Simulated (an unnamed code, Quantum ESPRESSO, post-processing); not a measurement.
# Screening and band shifts of H-SiC-H chair, 1 layer, part 2 of 2

Wanted: polarisability and gap of H-SiC-H chair, 1 layer against a perpendicular field.

Quantum ESPRESSO 7.5; plane-wave DFT, PBEsol, GBRV ultrasoft pseudopotentials; geometry and cross-check by the unnamed code with PAW datasets.

So far. Step 13 (Band structure: field 0.4 V/Å): Along this path the valence top lies at Γ and the conduction bottom at Γ. Step 14 (Valence density): The density integrates to 10.000 electrons, as the 10 of the input ask.

### Step 17. Polarisability from the dipole between 0 and 0.1 V/A

Read from the output:

| Property | Result |
| --- | --- |
| change of slope in the vacuum | 0.10000 eV/Å |
| polarisability a cell | 2.296 Å³ |
| sheet polarisability 4πα/A | 3.416 Å |

Change of the potential energy, second field less first against z:

| z (Å) | change of the potential energy, second field less first (eV) |
| --- | --- |
| 0 | -0.414 |
| 1 | -0.731 |
| 2 | -0.631 |
| 3 | -0.531 |
| 4 | -0.431 |
| 5 | -0.331 |
| 6 | -0.231 |
| 7 | -0.133 |
| 8 | -0.0481 |
| 9 | -0.0103 |
| 10 | 2.1e-4 |
| 11 | 0.0214 |
| 12 | 0.0517 |
| 13 | 0.130 |
| 14 | 0.227 |
| 15 | 0.327 |
| 16 | 0.427 |
| 17 | 0.527 |
| 18 | 0.627 |
| 19 | 0.727 |
| 20 | -0.190 |

### Step 18. Dipole against field

The dipole along the normal, dipole moment by applied field:

| applied field (V/Å) | dipole along the normal, dipole moment (e·Å) |
| --- | --- |
| 0.000 | -0.0809 |
| 0.100 | -0.0650 |
| 0.200 | -0.0490 |
| 0.400 | -0.0169 |

### Step 19. Cross-check with the unnamed code: field 0.1 V/Å

As a check, the same structure is run in the unnamed code.

Level of this step: plane-wave DFT, PBE, unnamed-code PAW (unnamed code).

input.yaml reads:

```yaml
crystal:
  lattice:
    - [3.1230424871, 0.0, 0.0]
    - [-1.5615212435, 2.7046341309, 0.0]
    - [0.0, 0.0, 20.1133333333]
  atoms:
    - { symbol: H, position: [0.6666666667, 0.3333333333, 0.4214739383] }
    - { symbol: C, position: [0.6666666667, 0.3333333333, 0.476513536] }
    - { symbol: Si, position: [0.3333333333, 0.6666666667, 0.5051072158] }
    - { symbol: H, position: [0.3333333333, 0.6666666667, 0.5795039178] }
kpoints:
  mp_grid: { grid: [12, 12, 1] }
hamiltonian:
  xc: pbe
scf:
  occupations: { method: fermi_dirac, width: 0.054 }
  convergence: { dr2_threshold: 1.0e-09 }
efield:
  axis: 3
  dipole_correction: true
  ramp_position: 0.97
  ramp_width: 0.04
  amplitude: 0.1
output:
  write_potential: true
  write_density: true
  volumetric_format: npy
```

Launch:

```sh
$ dft run input.yaml --threads 2 --pin off --max-ram 4096MiB --backend cpu --events-out ev --progress --plain --runs-dir out
```

Elapsed: 6.3 s, on 2 threads of Arm Neoverse N1, shared host; peak memory 0.32 GiB; 11 s of CPU time.

This step gave:

```
free energy             : -918.9995 eV
Fermi energy            : -1.595 eV
gap by band count       : 3.576 eV
dipole along the normal : -0.06596 e·Å
```

At 0.1 V/Å the unnamed code's dipole is -0.0660 e Å against -0.0650 from pw.x, under another functional.

### Step 20. The same in the unnamed code: field -0.1 V/Å

input.yaml, as its differences from the input of step 19:

```diff
@@ -22,3 +22,3 @@
   ramp_width: 0.04
-  amplitude: 0.1
+  amplitude: -0.1
 output:
```

Run time: 5.6 s. Hardware: 2 threads; peak memory 0.32 GiB; 10 s of CPU time.

Numbers from this step:

```
free energy             : -919.0159 eV
Fermi energy            : -1.435 eV
gap by band count       : 3.949 eV
dipole along the normal : -0.09773 e·Å
```

### Step 21. Dipole against field, the unnamed code

Table of dipole along the normal, dipole moment by applied field:

| applied field (V/Å) | dipole along the normal, dipole moment (e·Å) |
| --- | --- |
| -0.1000 | -0.0977 |
| 0.0000 | -0.0818 |
| 0.1000 | -0.0660 |

### Step 22. Self-consistent run, with smearing = mv and degauss = 0.03

How much does a setting matter? One run is repeated with a change.

Level of this step: plane-wave DFT, PBEsol, GBRV ultrasoft pseudopotentials (Quantum ESPRESSO 7.5).

f1.w0.in reads:

```
&control
  prefix = 'f1.w0'
  outdir = './out'
  pseudo_dir = './pseudo'
  calculation = 'scf'
  tprnfor = .true.
  tefield = .true.
  dipfield = .true.
/
&system
  ibrav = 0
  nat = 4
  ntyp = 3
  ecutwfc = 40
  ecutrho = 200
  occupations = 'smearing'
  smearing = 'mv'
  degauss = 0.03
  edir = 3
  emaxpos = 0.97
  eopreg = 0.04
  eamp = 0.00194469
/
&electrons
  conv_thr = 1e-09
  mixing_beta = 0.4
  electron_maxstep = 120
  mixing_mode = 'plain'
/
ATOMIC_SPECIES
  H   1.0080  h_pbesol_v1.4.uspp.F.UPF
  C   12.0110  c_pbesol_v1.2.uspp.F.UPF
  Si  28.0850  si_pbesol_v1.uspp.F.UPF
CELL_PARAMETERS angstrom
  3.12304248705041 -0.00000000000000 0.00000000000000
  -1.56152124352521 2.70463413088379 -0.00000000000000
  0.00000000000000 -0.00000000000000 20.11333333330000
ATOMIC_POSITIONS crystal
  H   0.666666666667 0.333333333333 0.421473938277
  C   0.666666666667 0.333333333333 0.476513536004
  Si  0.333333333333 0.666666666667 0.505107215774
  H   0.333333333333 0.666666666667 0.579503917845
K_POINTS automatic
  12 12 1 0 0 0
```

Launch:

```sh
$ OMP_NUM_THREADS=1 mpirun -n 2 pw.x -nk 2 -in f1.w0.in > f1.w0.out
```

Beside the run it was changed from:

| quantity | this run | unchanged run | difference |
| --- | --- | --- | --- |
| dipole along the normal (e·Å) | -0.06500 | -0.06500 | 0 |
| free energy (eV) | -317.9504 | -317.9504 | 0 |
| SCF iterations | 10 | 7 |  |

The free energy moves by +0 meV an atom.

This run starts from superposed atoms, the unchanged one from a saved density, so their iteration counts don't compare.

The physical values in this table stay within 0.05 %.

### Step 23. Ground state, with ecutwcf = 40

Another try, with an input changed as a hurried user might.

f1.bad.in reads:

```
&control
  prefix = 'f1.bad'
  outdir = './out'
  pseudo_dir = './pseudo'
  calculation = 'scf'
  tprnfor = .true.
  tefield = .true.
  dipfield = .true.
/
&system
  ibrav = 0
  nat = 4
  ntyp = 3
  ecutwfc = 40
  ecutrho = 200
  occupations = 'smearing'
  smearing = 'fd'
  degauss = 0.004
  edir = 3
  emaxpos = 0.97
  eopreg = 0.04
  eamp = 0.00194469
  ecutwcf = 40
/
&electrons
  conv_thr = 1e-09
  mixing_beta = 0.4
  electron_maxstep = 75
  mixing_mode = 'plain'
/
ATOMIC_SPECIES
  H   1.0080  h_pbesol_v1.4.uspp.F.UPF
  C   12.0110  c_pbesol_v1.2.uspp.F.UPF
  Si  28.0850  si_pbesol_v1.uspp.F.UPF
CELL_PARAMETERS angstrom
  3.12304248705041 -0.00000000000000 0.00000000000000
  -1.56152124352521 2.70463413088379 -0.00000000000000
  0.00000000000000 -0.00000000000000 20.11333333330000
ATOMIC_POSITIONS crystal
  H   0.666666666667 0.333333333333 0.421473938277
  C   0.666666666667 0.333333333333 0.476513536004
  Si  0.333333333333 0.666666666667 0.505107215774
  H   0.333333333333 0.666666666667 0.579503917845
K_POINTS automatic
  12 12 1 0 0 0
```

Launch:

```sh
$ OMP_NUM_THREADS=1 mpirun -n 2 pw.x -nk 2 -in f1.bad.in > f1.bad.out
```

The input was rejected at the start.

The program's message: “Error in routine  read_namelists (1): bad line in namelist &system: "  ecutwcf = 40" (error could be in the previous line)”

A key was misspelt on purpose.

The message: “read_namelists (1): bad line in namelist &system: " ecutwcf = 40" (error could be in the previous line)”. The namelist reader stops at a key that the namelist doesn't hold; the line has to be put right or, where the proper key already stands in the input, deleted.

### Step 24. The arithmetic

α = Δp/E = (-0.06500 − (-0.08095)) e Å / 0.1 V/Å = 0.1595 e Å²/V; times e/(4πε₀) = 14.40 V Å this is 2.296 Å³. With A = 8.447 Å², 4πα/A = 3.416 Å.

### Step 25. Outcome

| Item | Value |
| --- | --- |
| polarisability along the normal, a cell | 2.30 Å³ |
| sheet polarisability 4πα/A | 3.42 Å |
| dipole without a field | -0.0809 e·Å |
| Kohn-Sham ionisation potential, upper face | 6.25 eV |
| gap along the path at 0 V/Å | 3.79 eV |
| gap along the path at 0.2 V/Å | 3.21 eV |
| gap along the path at 0.4 V/Å | 2.29 eV |

The sheet answers a field with a polarisability of 2.30 Å³ a cell, or 4πα/A = 3.42 Å (PBEsol, GBRV ultrasoft). In pw.x the dipole follows the field linearly over the range tried. At 0.4 V/Å the vacuum beside the ramp sinks to the sheet's conduction band or below, so the lowest empty level there is likely a free-electron state of the cell and the shrinking gap not the sheet's. A perfect conductor 3.42 Å thick would screen alike; the outer atoms lie 3.18 Å apart. At 0.1 V/Å the sheet takes 0.342 eV off the potential drop. At 0.2 V/Å the gap along the path goes from 3.79 to 3.21 eV. Quantum ESPRESSO and the unnamed code give 2.296 and 2.287 Å³ for the polarisability (pw.x from 0 and 0.1 V/Å, the unnamed code from ±0.1 V/Å, under PBE), which agree. The ions stay at their zero-field places, so this is the electrons' response alone. Semilocal gaps are too small, and in strong fields empty levels can belong to the vacuum.

[Logs are printed without paths, hosts, clocks, repeated set-up lines and the standing remarks that a program may print on its own settings, such as how far it seeks lower states.]

[Hosts, paths, dates, database ids (printed as entryN), source tags and the programs' standing remarks are cut or masked in the printed files.]

[Maps of the electrostatic potential energy from the unnamed code leave out the sawtooth potential of an applied field or a dipole correction, so their vacuum need not be flat; planar profiles and work functions include it.]
